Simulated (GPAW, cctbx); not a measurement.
# Bonding in Mn3AlC as X-rays see it

Question: by how much does bonding change the X-ray structure factors of Mn3AlC, how firmly does DFT give the change, and what does a routine refinement make of it?

The structure was built from the perovskite structure type, with a starting volume within about 10 % of a database entry's, and then relaxed; it need not be the stable form. All numbers below are calculated.

### 1. Relax the structure

The density hangs on the geometry, so cell and atoms are relaxed first, with the symmetry held. The cutoff is set higher than for the density because stress converges slowly with plane waves.

Settings: GPAW 26.7.0, PBE, 670 eV, 5×5×5 k-points, Fermi–Dirac width 0.1 eV, spin-polarised, BFGS to 0.03 eV/Å.

```text
cell
1.0
     3.905468735    0.000000000    0.000000000
     0.000000000    3.905468735    0.000000000
     0.000000000    0.000000000    3.905468735
Al C Mn
1 1 3
Direct
0.000000000 0.000000000 0.000000000
0.500000000 0.500000000 0.500000000
0.000000000 0.500000000 0.500000000
0.500000000 0.000000000 0.500000000
0.500000000 0.500000000 0.000000000
```

```console
$ OMP_NUM_THREADS=1 mpirun -n 4 gpaw python run.py > gpaw.log
```

```text
BFGS:    0      -42.818315        0.832827
BFGS:    1      -42.847152        0.787688
BFGS:    2      -42.971053        0.349890
BFGS:    3      -42.990900        0.066167
BFGS:    4      -42.991547        0.000795
cell  3.8105 3.8105 3.8105  90.00 90.00 90.00
volume 55.328 A^3, largest force 0.000 eV/A, largest stress 0.01 GPa
```

After 4 steps the volume has changed by -7.1 % and the energy by -0.173 eV; the largest stress left is 0.01 GPa. It took 57 s on 4 cores of Intel(R) Xeon(R) CPU @ 2.60GHz (Ice Lake) (shared host), peak memory 0.92 GiB.

Relaxed structure: Pm-3m (no. 221), a = 3.8105 Å, b = 3.8105 Å, c = 3.8105 Å, α = 90.00°, β = 90.00°, γ = 90.00°.

```
atom  mult.    x    y    z
 Mn1      3    0  1/2  1/2
 Al1      1    0    0    0
  C1      1  1/2  1/2  1/2
```

### 2. The all-electron density

X-rays see the whole electron density, so the PAW density is rebuilt with its core regions. Subtracting spherical free atoms from the same code cancels the cores and leaves the deformation density Δρ, the part due to bonding.

Settings: PBE, 550 eV, 6×6×6 k-points, Fermi–Dirac width 0.1 eV, spin-polarised; primitive cell of 5 atoms.

```console
$ OMP_NUM_THREADS=1 mpirun -n 4 gpaw python run.py > gpaw.log
```

```text
|iter:   1|       0s |  -43.047026 | +0.50 |       | +12.0289|
|iter:   2|       1s |  -42.586911 | -1.61 | -0.93 | +11.8418|
|iter:   3|       2s |  -44.392974 | -1.00 | -0.95 |  +8.7722|
...
|iter:  12|      13s |  -42.929972c| -5.97 | -3.40 |  +3.9190|
|iter:  13|      14s |  -42.930012c| -5.92 | -3.73 |  +3.9161|
|iter:  14|      15s |  -42.930009c| -7.98c| -4.34c|  +3.9143|
```

```text
grid (42, 42, 42)  electrons 94.000  moved by bonding 0.692 e
deformation density beyond 0.5 A of the nuclei: max 0.129, min -0.097 e/A^3
atom        x       y       z   Voronoi charge  moment
Mn1    0.0000  0.5000  0.5000      0.050       1.33
Mn2    0.5000  0.0000  0.5000      0.050       1.33
Mn3    0.5000  0.5000  0.0000      0.050       1.33
Al4    0.0000  0.0000  0.0000      0.238      -0.06
C 5    0.5000  0.5000  0.5000     -0.389      -0.06
mean inner potential of superposed free atoms 25.872 V
total magnetic moment 3.914 muB
```

Deformation density in a plane through the shortest contact of the Mn atom at the origin, in 0.01 e/Å³ (clipped at ±99); x from -1.6 to 3.5 Å, y from 2.4 down to -2.4 Å:

```text
 -3  -4   0   1   0   0   1   1  -3  -5  10   0  -4  -1   1   0
  .   6  -1   0   0   0   0   0   1   7   .   .   8  -1   0   0
  .  -1  -1   0   0   0   0   0  -2  -5   .   .  -1  -1   0   0
  0  -2   1   1   0   0   1   1  -1  -3   5   2  -3   1   1   0
  8   5   2  -2  -1   0  -3   1   3   7  10   9   5   2  -1  -2
  7   8   3  -3  -8   .  -6   0   7   7   .   7   8   5  -3  -9
  .  11   7  11   .   .   .   6  11   .   .   .   9   9   8   .
  7   8   3  -3  -8   .  -6   0   7   7   .   7   8   5  -3  -9
  8   5   2  -2  -1   0  -3   1   3   7  10   9   5   2  -1  -2
  0  -2   1   1   0   0   1   1  -1  -3   5   2  -3   1   1   0
  .  -1  -1   0   0   0   0   0  -2  -5   .   .  -1  -1   0   0
  .   6  -1   0   0   0   0   0   1   7   .   .   8  -1   0   0
 -3  -4   0   1   0   0   1   1  -3  -5  10   0  -4  -1   1   0
```

Atoms in or within 0.15 Å of the plane: Mn (0.0, 0.0), Mn (1.9, 1.9), Mn (1.9, -1.9), C (1.9, 0.0) Å. Dots mark points within about 0.45 Å of a nucleus; large values next to them are atomic features.

C gains most (-0.39 e) and Al loses most (+0.24 e); C is the most electronegative element, but the order of the others doesn't follow electronegativity. Such charges fall far short of formal ones, since overlapping free atoms already put density on their neighbours. Along the shortest contact from the Mn atom at the map's origin, Mn–C at 1.91 Å, Δρ is +0.08 e/Å³ at the midpoint; the highest value on the line, +0.14, lies at the edge of the range, 0.5 Å from Mn, and is an atomic rather than a bond feature: a modest build-up. At the midpoints of other shortest contacts it is +0.02 (Mn–Mn, 2.69 Å), 0.00 (Mn–Al, 2.69 Å) and +0.01 (Al–C, 3.30 Å) e/Å³. Point values carry grid noise of about 0.01 e/Å³. The cell's moment is 3.91 μB; the largest inside an atomic sphere is 1.33 μB. The run needed 14 iterations, 26 s.

### 3. From the density to structure factors

The Fourier components of Δρ, added to those of the free atoms, give the static X-ray structure factors; the Mott–Bethe relation turns them into the Fourier components V of the potential that fast electrons feel.

```text
static structure factors of the conventional cell: F in electrons, V (Mott-Bethe) in volts
   h  k  l      d  |F| table  |F| free   |F| DFT   change   |V| free  |V| DFT  change %
   0  1  0  3.8105    15.592    15.558    15.944    0.386     2.938    2.473    -15.8
   0  1  1  2.6944     6.353     6.272     6.152   -0.120     0.164    0.092    -44.0
   1  1  1  2.2000    59.878    59.581    59.208   -0.373     8.989    9.139      1.7
   0  2  0  1.9053    62.041    61.768    61.664   -0.104     9.693    9.724      0.3
   0  2  1  1.7041    10.605    10.557    10.595    0.038     1.791    1.781     -0.5
   1  2  1  1.5556     5.188     5.148     5.081   -0.066     0.171    0.184      7.8
   0  2  2  1.3472    50.475    50.388    50.337   -0.050     6.558    6.565      0.1
   1  2  2  1.2702     8.326     8.344     8.277   -0.068     1.290    1.300      0.7
   0  3  0  1.2702     8.326     8.344     8.243   -0.102     1.290    1.304      1.1
   0  3  1  1.2050     4.169     4.178     4.197    0.019     0.219    0.217     -1.0
   1  3  1  1.1489    41.131    41.105    41.123    0.018     4.472    4.470     -0.0
   2  2  2  1.1000    43.245    43.253    43.169   -0.083     5.087    5.095      0.2
   0  3  2  1.0568     7.134     7.172     7.083   -0.089     1.002    1.010      0.8
   1  3  2  1.0184     3.530     3.561     3.557   -0.005     0.210    0.210      0.2
```

The largest X-ray change is +0.39 e on 010, 2.5 % of |F|. For electrons V goes as (Z − F)/g², so a change of F counts against Z − F, which is small at low angle and wherever the atoms' terms cancel: |V| of 011 moves by -44.0 % (0.16 to 0.09 V) against -1.9 % in |F|. The last three rows change by 0.09 e or less, against 0.39 e at the top: the effect is concentrated at low angle. The tabulated Hartree–Fock atoms differ from the free DFT atoms by up to 0.30 e, so the choice of reference atom matters too.

### 4. The functional ladder

The same geometry is run with other functionals, to see whether the bonding signal is larger than the spread between approximations. Free atoms are LDA for LDA and PBE otherwise. Any other changed setting is in the row's label.

| run | ΔF 010 (e) | ΔF 111 (e) | ΔF 011 (e) | q(C) (e) | moved (e) | time |
| --- | --- | --- | --- | --- | --- | --- |
| PBE | +0.386 | -0.373 | -0.120 | -0.389 | 0.692 | 26 s |
| LDA | +0.395 | -0.357 | -0.119 | -0.383 | 0.675 | 21 s |
| revPBE | +0.387 | -0.372 | -0.114 | -0.389 | 0.703 | 25 s |

At the base's settings ΔF(010) spans +0.386 to +0.395 e, a spread of 2 % of the PBE value; over the three listed reflections the spread is at most 5 %, so sign and size hold across the functionals. Times are from shared hosts.

### 5. Refining ordinary atoms against data with bonding

Routine crystallography fits spherical atoms. To see the bias, intensities are simulated from tabulated atoms plus the DFT change ΔF, so that bonding alone can misfit (3694 reflections of the full sphere, merged to the counts below, to 0.4 Å, 0.5 % proportional noise plus counting noise, assumed isotropic U as listed, Δρ smeared by the mean U) and refined with cctbx over different ranges.

```
                    range  data      R1  GooF  U Mn1 (true 0.0036)  U Al1 (true 0.0044)  U C1 (true 0.0053)  largest shift (Å)  Δρ max, min (e/Å³)
                 all data   127  0.0032  1.35               0.0036               0.0043              0.0054             0.0000         0.24, -0.14
 low resolution, d > 0.84    21  0.0034  2.16               0.0037               0.0041              0.0051             0.0000         0.10, -0.06
     high order, d < 0.75   101  0.0029  1.08               0.0036               0.0044              0.0054             0.0000         0.21, -0.12
occupancies free, d > 0.7    32  0.0032  1.94               0.0036               0.0043              0.0056             0.0000         0.11, -0.07
```

With all data GooF is 1.35, so the misfit of spherical atoms stands above the noise; the top residual peak lies 0.78 Å from C and 1.12 Å from Mn, between them. No U is off by more than 3 s.u. at low resolution. Symmetry fixes every coordinate, so the shifts are zero by construction. With Mn1 held at 1 and the scale free, the other occupancies refine to Al1 1.001(0.004) and C1 1.015(0.012), within three s.u. of full.

### 6. Answer

Bonding moves 0.69 e in the primitive cell of Mn3AlC and changes the structure factors of the conventional cell in the table above by at most 0.39 e (010, 2.5 %). The shortest bond, Mn–C, has Δρ = +0.08 e/Å³ at its midpoint. At the base's settings ΔF(010) spans +0.386 to +0.395 e, a spread of 2 % of the PBE value; over the three listed reflections the spread is at most 5 %, so sign and size hold across the functionals. With all data GooF is 1.35, so the misfit of spherical atoms stands above the noise. Limits: static density, frozen cores, no spin–orbit coupling; a ferromagnetic start is the only order tried, and the real ground state may be antiferromagnetic or insulating.

[Outputs are excerpts: Python notices, other lines and further rows are left out; steps that failed or that the build refused (PBEsol, TPSS) are not shown.]

[Logs are printed without paths, hosts, clocks, repeated set-up lines and the standing remarks that a program may print on its own settings, such as how far it seeks lower states.]
